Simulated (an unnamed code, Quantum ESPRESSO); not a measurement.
# Evanescent states of ZrO2, fluorite type, lattice constant set to 5.12 Å, part 4 of 4

Wanted: the complex band structure of ZrO2, fluorite type, lattice constant set to 5.12 Å, as for a tunnel barrier.

Quantum ESPRESSO 7.5; plane-wave DFT, PBE, GBRV ultrasoft pseudopotentials; cross-check by the unnamed code with PAW datasets.

So far. Step 2 (Ground state): The run needed 14 iterations to bring the estimated error under 1e-09 Ry. Step 5 (Complex band structure, with ecut = 1): The message: “do_cond (5010): reading inputcond namelist”. The namelist reader stops at a key that the namelist doesn't hold; the line has to be put right or, where the proper key already stands in the input, deleted.

## Step 6: Cross-check with the unnamed code

A second code with its own PAW datasets, on the same atoms.

Level of this step: plane-wave DFT, PBE, unnamed-code PAW (unnamed code).

Input file input.yaml:

```yaml
crystal:
  lattice:
    - [3.6203867197, 0.0, 0.0]
    - [0.0, 3.6203867197, 0.0]
    - [0.0, 0.0, 5.12]
  atoms:
    - { symbol: Zr, position: [0.0, 0.0, 0.0] }
    - { symbol: O, position: [0.5, 0.0, 0.25] }
    - { symbol: O, position: [0.0, 0.5, 0.25] }
    - { symbol: Zr, position: [0.5, 0.5, 0.5] }
    - { symbol: O, position: [0.5, 0.0, 0.75] }
    - { symbol: O, position: [0.0, 0.5, 0.75] }
kpoints:
  mp_grid: { grid: [6, 6, 6] }
hamiltonian:
  xc: pbe
scf:
  occupations: { method: fixed }
  convergence: { dr2_threshold: 1.0e-09 }
output:
  transmission:
    leads: [[0, 0]]
    kpoints: [[0, 0], [0.5, 0], [0.5, 0.5], [0.25, 0]]
    e_range: [-2.07, 6.9]
    de: 0.23
```

Run with:

```sh
dft run input.yaml --threads 2 --pin off --max-ram 4096MiB --backend cpu --events-out ev --progress --plain --runs-dir out
```

Numbers of over 12 decimals in the logs are rounded to 6 here.

The log of the run:

```text
Engine: dft, aarch64-unknown-linux-gnu
Pseudopotentials: kind: paw
Pseudopotential: Zr, paw, valence charge 12, recommended cutoff 420 eV (normal), Zr.paw
Pseudopotential: O, paw, valence charge 6, recommended cutoff 420 eV (normal), O.paw
Functional definition: PBE
  parameter kappa = 0.804
  parameter beta = 0.066725
  exchange = pbe_x(kappa = kappa, mu = beta*pi^2/3)
  correlation = pbe_c(beta = beta)
Crystal: 6 atoms, lattice volume = 67.109 Å³
Basis set: ecut = 420 eV, 1297 PW (Γ)
Bands: 30, of which v1, the nominal top of the filled ones, is band 24 counted from 1 (23 counted from 0)
Symmetry: 32 space group operations
Space group: Fm-3m (ITA 225), of the structure as read, at distance tolerance 4.1e-5 Å
k-points: 40 of 216
Non-local potential: Zr, projectors of the file, l = 0: 3, l = 1: 2, l = 2: 2, l = 3: 2
Non-local potential: O, projectors of the file, l = 0: 2, l = 1: 2, l = 2: 1
PAW form: soft (Blöchl's): semilocal exchange-correlation on the pseudo side does not see the compensation charge
PAW one-centre angular grid: Zr, 590 points (default); XC on 64 Gauss nodes
PAW one-centre angular grid: O, 110 points (default); XC on 64 Gauss nodes
Initial density: superposition of atomic densities (neutral atoms: chi_scale 0, normalization atom), corrected by the library's trained network
Initial wavefunctions: pseudopotential atomic-orbital guess
Functional: x = pbe(κ = 0.804, μ = 0.219515), c = pbe(β = 0.066725)
SCF iter   1: F=—  HF=-10647.640963 eV  |F-HF|=—  |Δ(HF+E_count)|=         —  Δρ=2.21e-3  dr2=2.29e-3  ethr=1.77e-3  ⟨swp⟩=3.8  Hψ=4405  notcnv=0  defer=104
preconditioner: auto → Resta (q_TF=auto, 2.580 Å⁻¹)  ε∞=4.3  [insulator: Δε(μ)=3.343 eV  Ē_g=16.518 eV  n_scr=20 (ndim 8)  ℏωp=30.1 eV  f_vac=0.024  ε∞_Penn≈4.3]
SCF iter   2: F=—  HF=-10647.640205 eV  |F-HF|=—  |Δ(HF+E_count)|=   7.59e-4  Δρ=8.79e-4  dr2=2.09e-4  ethr=4.76e-6  ⟨swp⟩=2.0  Hψ=2562  notcnv=0  defer=158
SCF iter   3: F=—  HF=-10647.640255 eV  |F-HF|=—  |Δ(HF+E_count)|=   5.06e-5  Δρ=4.56e-4  dr2=4.81e-5  ethr=4.36e-7  ⟨swp⟩=2.0  Hψ=1682  notcnv=0  defer=106
SCF iter   4: F=—  HF=-10647.640331 eV  |F-HF|=—  |Δ(HF+E_count)|=   7.61e-5  Δρ=1.10e-4  dr2=4.14e-6  ethr=1.00e-7  ⟨swp⟩=2.0  Hψ=2041  notcnv=0  defer=89
SCF iter   5: F=—  HF=-10647.640342 eV  |F-HF|=—  |Δ(HF+E_count)|=   1.08e-5  Δρ=1.27e-5  dr2=1.53e-7  ethr=8.62e-9  ⟨swp⟩=2.0  Hψ=1760  notcnv=0  defer=80
SCF iter   6: F=—  HF=-10647.640342 eV  |F-HF|=—  |Δ(HF+E_count)|=   2.16e-7  Δρ=2.46e-6  dr2=4.97e-9  ethr=3.19e-10  ⟨swp⟩=2.6  Hψ=2137  notcnv=0  defer=80
SCF iter   7: F=-10647.640342 eV  HF=-10647.640342 eV  |F-HF|=1.66e-10  |Δ(HF+E_count)|=   1.29e-8  Δρ=3.60e-7  dr2=4.37e-11  ethr=2.08e-12  ⟨swp⟩=8.4  Hψ=4135  notcnv=0
SCF 1 converged in 7 iterations: F = -10647.640342 eV  dr2 = 4.37e-11
  greatest PAW one-centre occupation: 0.995 electrons in one spin orbital (limit 2), on the Zr atom at site 3 (counted from 0), in its partial waves of l = 0
transmission: 9 of 36 steps passed
transmission: 18 of 36 steps passed
transmission: 27 of 36 steps passed
transmission: 36 of 36 steps passed
SCF converged after 7 iterations
Free energy (F): -10647.640342 eV
Harris-Foulkes:  -10647.640342 eV  (|F-HF|=1.66e-10)
Internal energy: -10647.640342 eV  (E = F + TS)
E sigma→0 (E₀):  -10647.640342 eV
Fermi energy:    11.867595 eV
--- Per-component energies (eV) ---
  E_band       = -135.166029
  E_kinetic    = 1372.741038
  E_local      = -2307.097615  (includes V_loc(G=0)·N_el)
  E_nonlocal   = 342.187568
  E_hartree    = 760.775387
  E_xc         = -623.423625
  E_vxc        = -765.003064  (∫ρ·V_xc dr)
  E_paw        = -6537.380315  (= ΣΔE_a)
  E_vpaw       = -299.554648  (= ΣTr[D̂ρ^β])
  E_aug_tail   = 0.009976  (compensation charges beyond the density's cutoff)
  E_ewald      = -3655.452757
  E_smearing   = -0.000000  (= −TS)
  E_closure    = -0.000000  (closes the sum)
  Σ components = -10647.640342   (vs F -10647.640342, Δ=0.00e0)
--- Band table (eV; the first three rows and the last of 40) ---
  k-point 0: bands = [... 20 lower, 11.3408, 11.3408, 11.3408, 11.8676, 15.1778, 15.1779, 15.6054, 16.5080, ... 2 higher]
  k-point 1: bands = [... 20 lower, 10.7547, 11.3446, 11.3591, 11.3591, 15.2526, 15.4293, 15.6922, 16.4000, ... 2 higher]
  k-point 2: bands = [... 20 lower, 11.0310, 11.0310, 11.3751, 11.3751, 15.4651, 15.8095, 15.8806, 16.1225, ... 2 higher]
  k-point 39: bands = [... 20 lower, 10.5120, 10.5120, 11.6711, 11.6711, 16.2330, 16.2330, 16.3599, 16.3599, ... 2 higher]
--- Transmission ---
  basis      : 113 plane waves across, 9 finite elements along
  points     : 4, as listed
  energies   : 40 from -2.070000 to 6.900000 eV about the Fermi level, 0.230000 eV apart; the leads are filled to 1.655110 eV, and channels, transmission and decay are at 1.610000 eV
  crystal 0  : O4Zr2, at the sites [0, 0], period 5.1200 Å: whole cells are its period
    offset         : up to 0.0000 Å between an atom of the period and one for which it stands
    channels       : 0.000000e0 a spin
    conductance    : none, the energies end too early or step too widely for 300 K: set another output.transmission.e_range or a lower de, or, where they end at an eighth of basis.ecutwfc, a higher one
    slowest decay  : 0.2699 /Å at (0.0000, 0.0000)
```

Wall time 21 s (2 threads of Arm Neoverse V2, shared host); peak memory 0.4 GiB.

Numbers from this step:

| Property | Result |
| --- | --- |
| free energy | -10647.6403 eV |
| gap by band count | 3.310 eV |
| symmetry operations | 32 |
| slowest decay at the grid energy nearest mid-gap | 0.2699 Å⁻¹ |
| peak of the smallest κ at the zone centre | 0.2699 Å⁻¹ |
| peak of the smallest κ at (1/2, 0) | 0.4739 Å⁻¹ |
| peak of the smallest κ at (1/2, 1/2) | 0.5386 Å⁻¹ |
| peak of the smallest κ at (1/4, 0) | 0.3309 Å⁻¹ |
| valence top, on the run's zero | 11.87 eV |

K across = (0, 0) in the cell's reciprocal vectors; values within 0.0025 1/Å of each other count once, columns are sorted by size at each energy, a dash where no further value was kept. Im kz of the slowest decaying states against energy, zero at the highest filled level of the SCF mesh:

| energy (eV) | decay 1 (Å⁻¹) | decay 2 (Å⁻¹) | decay 3 (Å⁻¹) |
| --- | --- | --- | --- |
| -2.07 | 0.216 | 0.854 | 1.05 |
| -1.61 | 0.123 | 0.773 | 1.02 |
| -1.15 | 0.658 | 0.986 | 1.12 |
| -0.69 | 0.428 | 0.953 | 1.08 |
| -0.46 | 0.0648 | 0.170 | 0.936 |
| 0.00 | 0.0137 | 0.171 | 0.465 |
| 0.46 | 0.175 | 0.221 | 0.562 |
| 0.92 | 0.236 | 0.251 | 0.620 |
| 1.38 | 0.267 | 0.274 | 0.658 |
| 1.84 | 0.270 | 0.300 | 0.684 |
| 2.30 | 0.258 | 0.315 | 0.637 |
| 2.53 | 0.244 | 0.320 | 0.597 |
| 2.99 | 0.182 | 0.323 | 0.411 |
| 3.45 | 0.318 | 0.333 | 0.586 |
| 3.91 | 0.304 | 0.515 | 0.710 |
| 4.37 | 0.256 | 0.279 | 0.451 |
| 4.83 | 0.239 | 0.257 | 0.377 |
| 5.29 | 0.171 | 0.338 | 0.435 |
| 5.52 | 0.111 | 0.306 | 0.453 |
| 5.98 | 0.225 | 0.476 | 0.577 |
| 6.44 | 0.0321 | 0.487 | 0.544 |
| 6.90 | 0.440 | 0.491 | 0.669 |

K across = (0, 0) in the cell's reciprocal vectors. The Re kz of states that move upwards by energy, zero at the highest filled level of the SCF mesh:

```
energy (eV)  channel 1 (Å⁻¹)  channel 2 (Å⁻¹)  channel 3 (Å⁻¹)  channel 4 (Å⁻¹)
      -2.07           -0.469           -0.365                -                -
      -1.61           -0.397           -0.292                -                -
      -1.38           -0.360           -0.253            0.126            0.126
      -0.92           -0.281           -0.164            0.364            0.364
      -0.69           -0.239           -0.103            0.505            0.505
      -0.23           -0.131                -                -                -
       0.00                -                -                -                -
       0.46                -                -                -                -
       0.69                -                -                -                -
       1.15                -                -                -                -
       1.61                -                -                -                -
       1.84                -                -                -                -
       2.30                -                -                -                -
       2.53                -                -                -                -
       2.99                -                -                -                -
       3.22                -                -                -                -
       3.68            0.264            0.468                -                -
       4.14           -0.478                -                -                -
       4.37           -0.334                -                -                -
       4.83                -                -                -                -
       5.06                -                -                -                -
       5.52                -                -                -                -
       5.75           0.0826                -                -                -
       6.21            0.229                -                -                -
       6.44            0.283                -                -                -
       6.90            0.242            0.381                -                -
```

K across = (1/2, 0) in the cell's reciprocal vectors; values within 0.0025 1/Å of each other count once, columns are sorted by size at each energy, a dash where no further value was kept. Im kz of the slowest decaying states against energy, zero at the highest filled level of the SCF mesh:

| energy (eV) | decay 1 (Å⁻¹) | decay 2 (Å⁻¹) | decay 3 (Å⁻¹) |
| --- | --- | --- | --- |
| -2.07 | 0.141 | 1.19 | - |
| -1.61 | 0.0577 | 0.332 | 1.15 |
| -1.15 | 0.281 | 0.471 | 1.11 |
| -0.69 | 0.367 | 0.556 | 1.08 |
| -0.46 | 0.165 | 0.396 | 0.586 |
| 0.00 | 0.317 | 0.436 | 0.630 |
| 0.46 | 0.400 | 0.461 | 0.657 |
| 0.92 | 0.458 | 0.472 | 0.668 |
| 1.38 | 0.473 | 0.499 | 0.668 |
| 1.84 | 0.463 | 0.528 | 0.657 |
| 2.30 | 0.440 | 0.538 | 0.645 |
| 2.53 | 0.424 | 0.530 | 0.643 |
| 2.99 | 0.375 | 0.479 | 0.652 |
| 3.45 | 0.291 | 0.356 | 0.622 |
| 3.91 | 0.0592 | 0.446 | 0.697 |
| 4.37 | 0.424 | 0.726 | 1.47 |
| 4.83 | 0.220 | 0.419 | 0.756 |
| 5.29 | 0.345 | 0.370 | 0.783 |
| 5.52 | 0.326 | 0.382 | 0.795 |
| 5.98 | 0.240 | 0.431 | 0.816 |
| 6.44 | 0.361 | 0.457 | 0.832 |
| 6.90 | 0.384 | 0.460 | 0.842 |

K across = (1/2, 1/2) in the cell's reciprocal vectors; values within 0.0025 1/Å of each other count once, columns are sorted by size at each energy, a dash where no further value was kept. The Im kz of the slowest decaying states by energy, zero at the highest filled level of the SCF mesh:

```csv
energy (eV),decay 1 (Å⁻¹),decay 2 (Å⁻¹),decay 3 (Å⁻¹)
-2.07,0.380,0.700,-
-1.61,0.373,0.436,1.49
-1.15,0.322,0.354,0.475
-0.69,0.407,0.473,0.504
-0.46,0.348,0.514,0.526
0.00,0.0454,0.530,0.610
0.46,0.507,0.538,0.674
0.92,0.538,0.637,0.727
1.38,0.53,0.712,0.771
1.84,0.513,0.761,0.809
2.30,0.483,0.793,0.842
2.53,0.461,0.805,0.857
2.99,0.397,0.819,0.882
3.45,0.273,0.825,0.837
3.91,0.729,0.822,0.921
4.37,0.0211,0.564,0.812
4.83,0.396,0.792,0.839
5.29,0.537,0.722,0.763
5.52,0.401,0.574,0.743
5.98,0.624,0.688,0.947
6.44,0.602,0.655,0.944
6.90,0.420,0.675,0.937
```

K across = (1/4, 0) in the cell's reciprocal vectors; values within 0.0025 1/Å of each other count once, columns are sorted by size at each energy, a dash where no further value was kept. Im kz of the slowest decaying states against energy, zero at the highest filled level of the SCF mesh:

```
energy (eV)  decay 1 (Å⁻¹)  decay 2 (Å⁻¹)  decay 3 (Å⁻¹)
      -2.07          0.450          0.466          0.697
      -1.61          0.256          0.655           1.41
      -1.15          0.219          0.734           1.37
      -0.69          0.318          0.518          0.781
      -0.46         0.0285          0.374          0.568
       0.00          0.172          0.191          0.445
       0.46          0.254          0.488          0.661
       0.92          0.294          0.304          0.513
       1.38          0.318          0.336          0.525
       1.84          0.330          0.356          0.525
       2.30          0.328          0.365          0.513
       2.53          0.321          0.365          0.501
       2.99          0.288          0.354          0.463
       3.45          0.194          0.317          0.390
       3.91          0.133          0.141          0.538
       4.37          0.250          0.496          0.633
       4.83          0.194          0.369          0.513
       5.29          0.323          0.390          0.453
       5.52          0.356          0.383          0.403
       5.98          0.139          0.257          0.336
       6.44          0.128          0.355          0.389
       6.90          0.339          0.429          0.452
```

## Step 7: A check by hand

T falls as exp(−2κd). With κ = 0.270 1/Å, 10 Å of barrier pass exp(−2 × 0.270 × 10) = 0.0045 of that channel, interfaces aside.

## Step 8: Summary of results

```
gap on the SCF mesh                                                  : 3.32 eV
smallest κ at mid-gap among the four k points, at the zone centre    : 0.270 Å⁻¹
peak of the smallest κ in the stop band at the zone centre           : 0.270 Å⁻¹
peak of the smallest κ in the stop band at (1/2, 0)                  : 0.474 Å⁻¹
peak of the smallest κ in the stop band at (1/2, 1/2)                : 0.538 Å⁻¹
peak of the smallest κ in the stop band at (1/4, 0)                  : 0.331 Å⁻¹
energy of the peak at the zone centre, over the highest filled level : 1.61 eV
peak at the zone centre by unnamed                                   : 0.270 Å⁻¹
```

In words: With a gap of 3.32 eV on the mesh, the smallest κ at mid-gap among the four k points, at the zone centre is 0.270 Å⁻¹ (PBE, GBRV ultrasoft). For a barrier with the Fermi level at mid-gap the slowest state found, at the zone centre, loses a factor of ten in probability every 4.3 Å or so. Stop bands away from the zone centre are mostly wider than the gap, so their peaks can lie above the conduction bottom. At the zone centre pwcond's peak is 0.270 and the unnamed code's 0.270 1/Å, 0 % apart. The cell is the a/√2 one, turned by 45°, with two primitive cells, so X along [001] folds onto kz = 0. A semilocal gap is too small, often by a third to a half and by more in narrow-gap crystals, so real barriers decay faster. Spin-orbit coupling is left out; depending on the atoms that carry the levels of interest, it can split and shift them by tens to hundreds of meV.

[Logs are printed without paths, hosts, clocks, repeated set-up lines and the standing remarks that a program may print on its own settings, such as how far it seeks lower states.]

[Hosts, paths, dates, database ids (printed as entryN), source tags and the programs' standing remarks are cut or masked in the printed files.]

[Maps of the electrostatic potential energy from the unnamed code leave out the sawtooth potential of an applied field or a dipole correction, so their vacuum need not be flat; planar profiles and work functions include it.]
